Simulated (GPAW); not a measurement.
Two runs on CdBr2 (1T monolayer).

The cell holds 3 atoms: 1 Cd and 2 Br. Its edges and angles: a = 3.900 Å, b = 3.900 Å, c = 14.100 Å, α = 90.0°, β = 90.0°, γ = 120.0°. Vacuum lies along c.

```
Cd Br
1.0
     3.90006    0.00000    0.00000
    -1.95003    3.37756    0.00000
     0.00000    0.00000   14.10000
Cd Br
1 2
Direct
  0.00000 0.00000 0.50000
  0.33333 0.66667 0.61006
  0.66667 0.33333 0.38994
```

The structure was relaxed with LDA. The runs that relaxed it are not among those shown.

The first (GPAW, one-shot HSE06 on LDA, PAW, 6×6×1 mesh, static) moved the gap on the mesh from 3.26 eV to 4.61 eV.

What gap does the second give (GPAW, one-shot PBE0 on LDA, PAW, 6×6×1 mesh, static)?

5.37 eV, that is +0.76 eV from the first. A hybrid holds a fixed share of exchange, and no screening is computed.

Measured cost of this study's runs, whether or not they are used above (GPAW, CdBr2, 3 atoms, cutoff 450 eV), all on 4 MPI ranks of Arm Neoverse V1, shared host:

| run | level | k-mesh | wall time |
| --- | --- | --- | --- |
| SCF | LDA | 9×9×1 | 7 s |
| hybrid levels | HSE06 on LDA | 6×6×1 | 3.6 s |
| hybrid levels | PBE0 on LDA | 6×6×1 | 3.6 s |

Each time is that of one step. Some steps read the files of earlier runs, which need not all be listed here.

[Paths, hosts, dates, memory and timing lines, banners, echoed tables and standing remarks are left out of the program output.]

[Logs are printed without paths, hosts, clocks, repeated set-up lines and the standing remarks that a program may print on its own settings, such as how far it seeks lower states.]

[Runs of the session that timed out or met a known fault of the program may be left out.]

[Hosts, paths, dates, database ids (printed as entryN), source tags and the programs' standing remarks are cut or masked in the printed files.]
